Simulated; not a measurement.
# Calculated records

**Ag(111) / 5.0 Å / 3 layers Pt(111) / 4.5 Å / Ag(111): current against voltage**

The cell holds 25 atoms: 22 Ag and 3 Pt. Cell: a = 2.889 Å, b = 2.889 Å, c = 74.855 Å, α = 90.0°, β = 90.0°, γ = 120.0°. It derives from Ag and Pt. Regions: left lead, 11 atoms (11 Ag); right lead, 11 atoms (11 Ag); film, 3 atoms (3 Pt). Vacuum lies along c.

```
method                                   : plane-wave DFT, PBE, PAW files; density and current solved under bias between two reservoirs (Landauer), atoms on ideal sites
program                                  : unnamed code
settings of one run                      : cutoff 420 eV, 8×8×1 k-mesh, Fermi-Dirac occupations, smearing width 0.1 eV, lead face Ag(111), film Pt(111), film layers 3, gap left 5 Å, gap right 4.5 Å
cost                                     : 2 runs, 7.9 min in all on 4 threads of Intel Xeon Platinum 8488C (Sapphire Rapids), shared host (the runs of this entry)
notes                                    : The program’s warnings: xc potential rough in thin density. On every other k-point the current without the probe differs by up to 31 % (at 0.5 V), so the mesh isn’t converged. Spin-orbit coupling is left out, which matters for Pt.
conductance at 0 V, with the probe       : 5.1e13 S/m²
current density at 0.5 V, with the probe : 2.11e13 A/m²
voltage drop at 0.5 V, with the probe    : 0.478 V
```

With the voltage probe the junction passes 2.1e13 A/m² at 0.5 V and has a conductance of 5.1e13 S/m² at 0 V. With 0.048 G0 per surface cell the junction is in the tunnelling regime.

[Logs are printed without paths, hosts, clocks, repeated set-up lines and the standing remarks that a program may print on its own settings, such as how far it seeks lower states.]

[Hosts, paths, dates, database ids (printed as entryN), source tags and the programs' standing remarks are cut or masked in the printed files.]
